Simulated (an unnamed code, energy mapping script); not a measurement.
## FeI2 in a distorted CdI2 structure: J from the energies of magnetic orders

Wanted: the magnetic order of FeI2 in a distorted CdI2 structure, its couplings and an estimate of its ordering temperature, by PBE+U (4.5 eV).

Calculated with the unnamed code; PBE with U = 4.5 eV on Fe d, ortho-atomic projectors; plane waves, U on orthogonalised atomic orbitals unless named otherwise, collinear spin, no spin–orbit coupling.

Most raw output is cut from this account.

In doubt: warnings of the run leave room for a lower electronic state (step 3), so energies may not be the lowest and differences between runs may mislead.

## Step 1: Set-up

The structure is monoclinic, space group C2/m (No. 12). The conventional cell has a = 7.071 Å, b = 4.012 Å, c = 6.704 Å, α = 90.00°, β = 90.14°, γ = 90.00°. Nearest to Fe lie 6 I at 2.84 to 2.87 Å. Nearest to I lie 3 Fe at 2.84 to 2.87 Å. CdI2 prototype, lattice guessed from radii. Farther neighbours and most contacts between anions are not listed.

This cell was built for the study (CdI2 prototype, lattice guessed from radii), not taken from an experiment; the compound need not form in this structure.

The cell was relaxed beforehand in the unnamed code under PBE with U = 3.6 eV on Fe d, ortho-atomic projectors, D3(BJ) dispersion, from parallel moments.

A Hubbard U penalises fractional filling of the shell. It raises the cost of virtual hops to the neighbours, so couplings that rest on such hops usually weaken.

## Step 2: A first run with parallel moments

One run in the crystal's own cell, under PBE with U = 4.27 eV on Fe d, ortho-atomic projectors, shows which elements keep a moment. Transition or f elements with 0.3 μB or more enter the spin model; moments induced on other atoms do not.

input.yaml reads:

```yaml
crystal:
  lattice:
    - [4.064862979, -0.030540011, 0.004163104]
    - [-2.058879915, 3.505004597, -0.004163104]
    - [0.006869147, -0.003965904, 6.704191105]
  atoms:
    - { symbol: Fe, position: [0.0, 0.0, 0.0], spin: 4.0 }
    - { symbol: I, position: [0.33329731, 0.66670269, 0.243608161] }
    - { symbol: I, position: [0.66670269, 0.33329731, 0.756391839] }
magnetization:
  spin_polarized: true
kpoints:
  mp_grid: { grid: [7, 7, 4] }
hamiltonian:
  xc: pbe
  hubbard:
    sites: [{ species: Fe, l: d, u_eff: 4.27 }]
    projectors: ortho-atomic
scf:
  occupations: { method: fermi_dirac, width: 0.05 }
output:
  eigenvalues: true
```

Started as:

```
$ dft run input.yaml --threads 4 --pin off --max-ram 8192MiB --backend cpu --events-out ev --progress --plain --runs-dir out
```

Wall time 4.9 min (4 threads of Arm Neoverse V1, shared host); peak memory 1.6 GiB; 19 min of CPU time.

Spin moment in the sphere by atom:

```tsv
atom	spin moment in the sphere (μB)
Fe1	3.63
I2	0.08
I3	0.08
```

The run ends ferromagnetic; Fe carries the moments.

## Step 3: A run to fix the orbital filling

A corrected shell can settle in several orbital fillings. One parallel run, with an occupation width a fifth wider than the orders use, therefore is to supply the occupation matrices. All orders start from them.

input.yaml, the sections that differ from step 2:

```yaml
kpoints:
  mp_grid: { grid: [5, 5, 3] }
hamiltonian:
  xc: pbe
  hubbard:
    sites: [{ species: Fe, l: d, u_eff: 4.5 }]
    projectors: ortho-atomic
scf:
  occupations: { method: fermi_dirac, width: 0.06 }
# crystal, magnetization, output: as in step 2
```

Wall time 32 s (4 threads); peak memory 0.84 GiB.

Numbers from this step:

```
final state                       : ferromagnetic
electrons in the corrected shells : 6.346 e
largest moment                    : 3.638 μB
```

## Step 4: Order 1: parallel, cell A of 6 atoms

The parallel order is the zero of energy for this cell and mesh.

input.yaml reads:

```yaml
crystal:
  lattice:
    - [4.064862979, -0.030540011, 0.004163104]
    - [0.006869147, -0.003965904, 6.704191105]
    - [0.052896851, -6.979469183, 0.004163104]
  atoms:
    - { symbol: Fe, position: [0.5, 0.0, 0.5], spin: 4.0 }
    - { symbol: Fe, position: [0.0, 0.0, 0.0], spin: 4.0 }
    - { symbol: I, position: [0.499945965, 0.243608161, 0.166648655] }
    - { symbol: I, position: [0.999945965, 0.243608161, 0.666648655] }
    - { symbol: I, position: [5.4035e-05, 0.756391839, 0.333351345] }
    - { symbol: I, position: [0.500054035, 0.756391839, 0.833351345] }
magnetization:
  spin_polarized: true
kpoints:
  mp_grid: { grid: [4, 3, 3] }
hamiltonian:
  xc: pbe
  hubbard:
    sites:
      - { species: Fe, l: d, u_eff: 4.5 }
      - { site: 0, l: d, u_eff: 4.5, starting_ns: [{ spin: up, occupation_matrix: fe1_major }, { spin: down, occupation_matrix: fe1_minor }] }
      - { site: 1, l: d, u_eff: 4.5, starting_ns: [{ spin: up, occupation_matrix: fe1_major }, { spin: down, occupation_matrix: fe1_minor }] }
    projectors: ortho-atomic
    occupation_matrices:
      fe1_major:
        matrix:
          - [0.999, 0.0, 0.0, 0.0, 0.0]
          - [0.0, 0.998, 0.0, 0.0, 0.0]
          - [0.0, 0.0, 0.998, 0.0, 0.0]
          - [0.0, 0.0, 0.0, 0.997, -0.001]
          - [0.0, 0.0, 0.0, -0.001, 0.998]
      fe1_minor:
        matrix:
          - [0.023, 0.008, -0.004, -0.002, 0.004]
          - [0.008, 0.195, 0.145, -0.182, -0.059]
          - [-0.004, 0.145, 0.362, -0.27, -0.182]
          - [-0.002, -0.182, -0.27, 0.558, 0.295]
          - [0.004, -0.059, -0.182, 0.295, 0.217]
scf:
  occupations: { method: fermi_dirac, width: 0.05 }
output:
  eigenvalues: true
  write_density: true
  write_potential: true
  elf: true
  volumetric_format: npy
```

The job ended after 21 s (4 threads; peak memory 0.82 GiB).

Spin moment in the sphere by atom:

```tsv
atom	spin moment in the sphere (μB)
Fe1	3.64
Fe2	3.64
I3	0.08
I4	0.08
I5	0.08
I6	0.08
```

The run ends ferromagnetic.

Spin density in the bc plane at fractional x = 0.000, with atoms of Fe and I within 0.2 Å of it.

Ten even steps from '0' (0.0 e/Å³) to '9' (7.0 e/Å³), each cell a mean:
```
6200000000000000003
1000000000000000000
0000000000000000000
0000000000000000000
0000000000000000000
0000000000000000000
0000000000000000000
0000000000000000000
0000000000000000000
0000000000000000000
0000000000000000000
0000000000000000000
0000000000000000000
0000000000000000000
0000000000000000000
0000000000000000000
0000000000000000000
2000000000000000002
9400000000000000017
```
Columns run along b (6.7 Å), rows up along c (7.0 Å). Atoms in or near the plane, at fractional coordinates: Fe at (0.00, 0.00), I at (0.24, 0.67), I at (0.76, 0.33).

ELF in the bc plane at fractional x = 0.000, with atoms of Fe and I within 0.2 Å of it. It is the smooth field of the valence electrons, not physical close to the nuclei.

Ten even steps from '_' (0.00) to '@' (0.84), each cell a mean:
```
%%**::......__________________....==##
==::..--====--::______________....--++
..::==##%%%%%%**==____________....::::
::++%%%%####%%%%##::____________......
==####**++++##%%%%++________________..
++##**==::::++%%@@**..______________..
++##**==----++%%@@**..______________..
--####**==++##%%%%==____..::::::..____
::++########%%%%**..__::++**##**++::..
..::++####%%##**::__::**%%%%######**::
..__..--====--::__..++%%%%##****####++
::________________::%%%%##==::--**##**
--________________--%%%%##--++::++####
::________________::%%@@##++--==**##**
....______________..**%%%%##**####%%++
..........__________--##%%%%%%%%##++::
----::....____________--++******--..::
##++::....______________....::::..--**
@@##::..______________________....==%%
```
Columns run along b (6.7 Å), rows up along c (7.0 Å). Atoms in or near the plane, at fractional coordinates: Fe at (0.00, 0.00), I at (0.24, 0.67), I at (0.76, 0.33).

## Step 5: Run 2 (compensated +−; cell A, 6 atoms)

This order reverses 2 of the 2 neighbours at 4.01 Å and 2 of the 4 neighbours at 4.07 Å, counted for an average magnetic atom.

Edit input.yaml of step 4 so:

```diff
@@ -7,3 +7,3 @@
     - { symbol: Fe, position: [0.5, 0.0, 0.5], spin: 4.0 }
-    - { symbol: Fe, position: [0.0, 0.0, 0.0], spin: 4.0 }
+    - { symbol: Fe, position: [0.0, 0.0, 0.0], spin: -4.0 }
     - { symbol: I, position: [0.499945965, 0.243608161, 0.166648655] }
@@ -22,3 +22,3 @@
       - { site: 0, l: d, u_eff: 4.5, starting_ns: [{ spin: up, occupation_matrix: fe1_major }, { spin: down, occupation_matrix: fe1_minor }] }
-      - { site: 1, l: d, u_eff: 4.5, starting_ns: [{ spin: up, occupation_matrix: fe1_major }, { spin: down, occupation_matrix: fe1_minor }] }
+      - { site: 1, l: d, u_eff: 4.5, starting_ns: [{ spin: up, occupation_matrix: fe1_minor }, { spin: down, occupation_matrix: fe1_major }] }
     projectors: ortho-atomic
```

Wall time 84 s (4 threads); peak memory 1.2 GiB; 5.5 min of CPU time.

Spin moment in the sphere by atom:

```tsv
atom	spin moment in the sphere (μB)
Fe1	3.63
Fe2	-3.63
I3	-0.02
I4	0.02
I5	0.02
I6	-0.02
```

The run ends antiferromagnetic, 3.65 meV a magnetic atom below the parallel order of its cell.

Spin density in the bc plane at fractional x = 0.000, with atoms of Fe and I within 0.2 Å of it.

Values in e/Å³, 10 rows by 16 columns, each cell a mean:
```
-2.7 -0.9 -0.1  0.0  0.0  0.0  0.0  0.0  0.0  0.0  0.0  0.0  0.0  0.0 -0.2 -1.3
-0.1  0.0  0.0  0.0  0.0  0.0  0.0  0.0  0.0  0.0  0.0  0.0  0.0  0.0  0.0  0.0
 0.0  0.0  0.0  0.0  0.0  0.0  0.0  0.0  0.0  0.0  0.0  0.0  0.0  0.0  0.0  0.0
 0.0  0.0  0.0  0.0  0.0  0.0  0.0  0.0  0.0  0.0  0.0  0.0  0.0  0.0  0.0  0.0
 0.0  0.0  0.0  0.0  0.0  0.0  0.0  0.0  0.0  0.0  0.0  0.0  0.0  0.0  0.0  0.0
 0.0  0.0  0.0  0.0  0.0  0.0  0.0  0.0  0.0  0.0  0.0  0.0  0.0  0.0  0.0  0.0
 0.0  0.0  0.0  0.0  0.0  0.0  0.0  0.0  0.0  0.0  0.0  0.0  0.0  0.0  0.0  0.0
 0.0  0.0  0.0  0.0  0.0  0.0  0.0  0.0  0.0  0.0  0.0  0.0  0.0  0.0  0.0  0.0
-0.2  0.0  0.0  0.0  0.0  0.0  0.0  0.0  0.0  0.0  0.0  0.0  0.0  0.0 -0.1 -0.2
-4.4 -1.2 -0.2  0.0  0.0  0.0  0.0  0.0  0.0  0.0  0.0  0.0  0.0 -0.1 -0.5 -3.3
```
Columns run along b (6.7 Å), rows up along c (7.0 Å). Atoms in or near the plane, at fractional coordinates: Fe at (0.00, 0.00), I at (0.24, 0.67), I at (0.76, 0.33).

ELF in the bc plane at fractional x = 0.000, with atoms of Fe and I within 0.2 Å of it. It is the smooth field of the valence electrons, not physical close to the nuclei.

Ten even steps from '_' (0.00) to '@' (0.85), each cell a mean:
```
%%**::......__________________....==%%
==--..--====--::..____________....--++
..::==##%%%%%%**==____________....::::
::++%%%%####%%%%##::____________......
==####**++++##%%%%++________________..
++##**==::::++%%@@**..______________..
++##**==----++%%@@**..______________..
--####**==++##%%%%==____..::::::..____
::++########%%%%**..__::++**##**++::..
..::++####%%##**::__::**%%%%######**::
..__..--====--::__..++%%%%##****####++
::________________::%%%%##==::--**##**
--________________--%%%%##--++::++####
::________________::%%@@##++--==**####
....______________..**%%%%##**####%%++
..........__________--##%%%%%%%%##++::
----::....____________--++******==::::
##++::....______________....::::..--**
@@##--..______________________....==%%
```
Columns run along b (6.7 Å), rows up along c (7.0 Å). Atoms in or near the plane, at fractional coordinates: Fe at (0.00, 0.00), I at (0.24, 0.67), I at (0.76, 0.33).

## Step 6: Parallel start in cell B (6 atoms)

The parallel order again, as the reference for this cell.

This run holds the same structure in another cell (a 4.065 → 4.012 Å, b 6.704 → 7.071 Å, c 6.980 → 7.833 Å, α 89.9 → 116.7°, β 89.1 → 104.8°).

input.yaml reads:

```yaml
crystal:
  lattice:
    - [-2.005983064, -3.474464586, 0.0]
    - [6.123742894, -3.535544608, 0.008326208]
    - [-2.052010768, 3.501038693, 6.700028001]
  atoms:
    - { symbol: Fe, position: [0.5, 0.5, 0.0], spin: 4.0 }
    - { symbol: Fe, position: [0.0, 0.0, 0.0], spin: 4.0 }
    - { symbol: I, position: [0.12180408, 0.45510139, 0.243608161] }
    - { symbol: I, position: [0.62180408, 0.95510139, 0.243608161] }
    - { symbol: I, position: [0.378195919, 0.044898609, 0.756391839] }
    - { symbol: I, position: [0.878195919, 0.54489861, 0.756391839] }
magnetization:
  spin_polarized: true
kpoints:
  mp_grid: { grid: [5, 3, 5] }
hamiltonian:
  xc: pbe
  hubbard:
    sites:
      - { species: Fe, l: d, u_eff: 4.5 }
      - { site: 0, l: d, u_eff: 4.5, starting_ns: [{ spin: up, occupation_matrix: fe1_major }, { spin: down, occupation_matrix: fe1_minor }] }
      - { site: 1, l: d, u_eff: 4.5, starting_ns: [{ spin: up, occupation_matrix: fe1_major }, { spin: down, occupation_matrix: fe1_minor }] }
    projectors: ortho-atomic
    occupation_matrices:
      fe1_major:
        matrix:
          - [0.999, 0.0, 0.0, 0.0, 0.0]
          - [0.0, 0.998, 0.0, 0.0, 0.0]
          - [0.0, 0.0, 0.998, 0.0, 0.0]
          - [0.0, 0.0, 0.0, 0.997, -0.001]
          - [0.0, 0.0, 0.0, -0.001, 0.998]
      fe1_minor:
        matrix:
          - [0.023, 0.008, -0.004, -0.002, 0.004]
          - [0.008, 0.195, 0.145, -0.182, -0.059]
          - [-0.004, 0.145, 0.362, -0.27, -0.182]
          - [-0.002, -0.182, -0.27, 0.558, 0.295]
          - [0.004, -0.059, -0.182, 0.295, 0.217]
scf:
  occupations: { method: fermi_dirac, width: 0.05 }
output:
  eigenvalues: true
```

Run time: 27 s. Hardware: 4 threads; peak memory 1.1 GiB; 1.7 min of CPU time.

The run ends ferromagnetic. For each magnetic atom its energy differs from the parallel run of the first cell by -5.58 meV, an error that one common reference would have brought in.

## Step 7: Run 4 (compensated +−; cell B, 6 atoms)

This order reverses 0 of the 2 neighbours at 4.01 Å and 4 of the 4 neighbours at 4.07 Å, counted for an average magnetic atom.

Edit input.yaml of step 6 so:

```diff
@@ -7,3 +7,3 @@
     - { symbol: Fe, position: [0.5, 0.5, 0.0], spin: 4.0 }
-    - { symbol: Fe, position: [0.0, 0.0, 0.0], spin: 4.0 }
+    - { symbol: Fe, position: [0.0, 0.0, 0.0], spin: -4.0 }
     - { symbol: I, position: [0.12180408, 0.45510139, 0.243608161] }
@@ -22,3 +22,3 @@
       - { site: 0, l: d, u_eff: 4.5, starting_ns: [{ spin: up, occupation_matrix: fe1_major }, { spin: down, occupation_matrix: fe1_minor }] }
-      - { site: 1, l: d, u_eff: 4.5, starting_ns: [{ spin: up, occupation_matrix: fe1_major }, { spin: down, occupation_matrix: fe1_minor }] }
+      - { site: 1, l: d, u_eff: 4.5, starting_ns: [{ spin: up, occupation_matrix: fe1_minor }, { spin: down, occupation_matrix: fe1_major }] }
     projectors: ortho-atomic
```

Wall time 26 s (4 threads); peak memory 1.1 GiB.

The run ends antiferromagnetic, 1.76 meV a magnetic atom below the parallel order of its cell.

## Step 8: From energies to couplings

Each energy difference is a sum of couplings weighted by the pairs that the order reverses. A few near shells are fitted to the differences by least squares. Energies are those extrapolated to zero occupation width, not the free energies F.

Energies from the parallel order of the same cell:

```tsv
order	atoms	energy (meV a magnetic atom)	moments (μB)	moments kept as typed	opposed neighbours at 4.01, 4.07 Å
parallel in cell A	6	0.00	3.64	yes	0, 0
compensated +− in cell A	6	-3.65	3.63	yes	2, 2
parallel in cell B	6	0.00	3.64	yes	0, 0
compensated +− in cell B	6	-1.76	3.63	yes	0, 4
```

The Heisenberg fit (each pair counts twice, positive J is ferromagnetic):

```tsv
pair	distance (Å)	neighbours	J (meV)
Fe–Fe	4.01	2	-0.692
Fe–Fe	4.07	4	-0.220
```

These orders cannot tell some unfitted shells from fitted ones: the value at 4.01 Å holds J(4.01) − 0.5 J(6.70) and the value at 4.07 Å holds J(4.07) + 0.5 J(6.70) + J(6.98); other unfitted shells add to the values wholly or in part. No temperature is drawn.

Limits of this fit: the parallel runs differ by 5.6 meV between cells, so mesh or basis is not converged.

## Step 9: Summary of results

```json
{"lowest order tried": "compensated +− in cell A", "largest fitted value (a combination of shells), Fe–Fe at 4.01 Å": "-0.692 meV"}
```

What this shows: Of the orders tried, FeI2 in a distorted CdI2 structure prefers the order “compensated +− in cell A” under PBE+U (4.5 eV), with 2 of 2 neighbours at 4.01 Å and 2 of 4 neighbours at 4.07 Å opposed. How the layers stack magnetically is not fixed by these couplings. Orders that were not tried, spirals among them, may lie lower. The largest fitted value is -0.69 meV, at 4.01 Å. It is a combination of shells that these orders cannot split, so neither its size nor its sign can be laid on that pair alone. The orders also reverse pairs at 6.70, 6.98 and 7.07 Å, which are not fitted, so the fitted values hold their part too. No fitted order reverses the pairs at 8.02 and 8.13 Å, so their coupling is unknown and is set to zero in the model. 2 energy differences fix 2 couplings with none to spare, so the fit tests nothing. In the fitted orders moments change by up to 0.3 % against the parallel run of the same cell, so their size stays put. With a near shell that the orders cannot separate, no temperature is given. The fit is in doubt: the parallel runs differ by 5.6 meV between cells, so mesh or basis is not converged. The couplings are then rough, the small ones most of all. The program narrowed the symmetry for the carried occupation matrices. Where that marks an ordered orbital filling, bonds of one length need not share one coupling; each fitted J is a mean over the bonds that the orders reverse. The cell was built from a prototype and relaxed; a distortion that needs a larger cell, or another structure that the compound may prefer, is not captured.

[Logs and program files are shortened in this print: banners, set-up blocks, solver, clock and traceback lines can be left out without a mark of their own.]

[Logs are printed without paths, hosts, clocks, repeated set-up lines and the standing remarks that a program may print on its own settings, such as how far it seeks lower states.]

[Hosts, paths, dates, database ids (printed as entryN), source tags and the programs' standing remarks are cut or masked in the printed files.]

[Where a cell is said to come from a database of computed structures, the database is the Materials Project.]
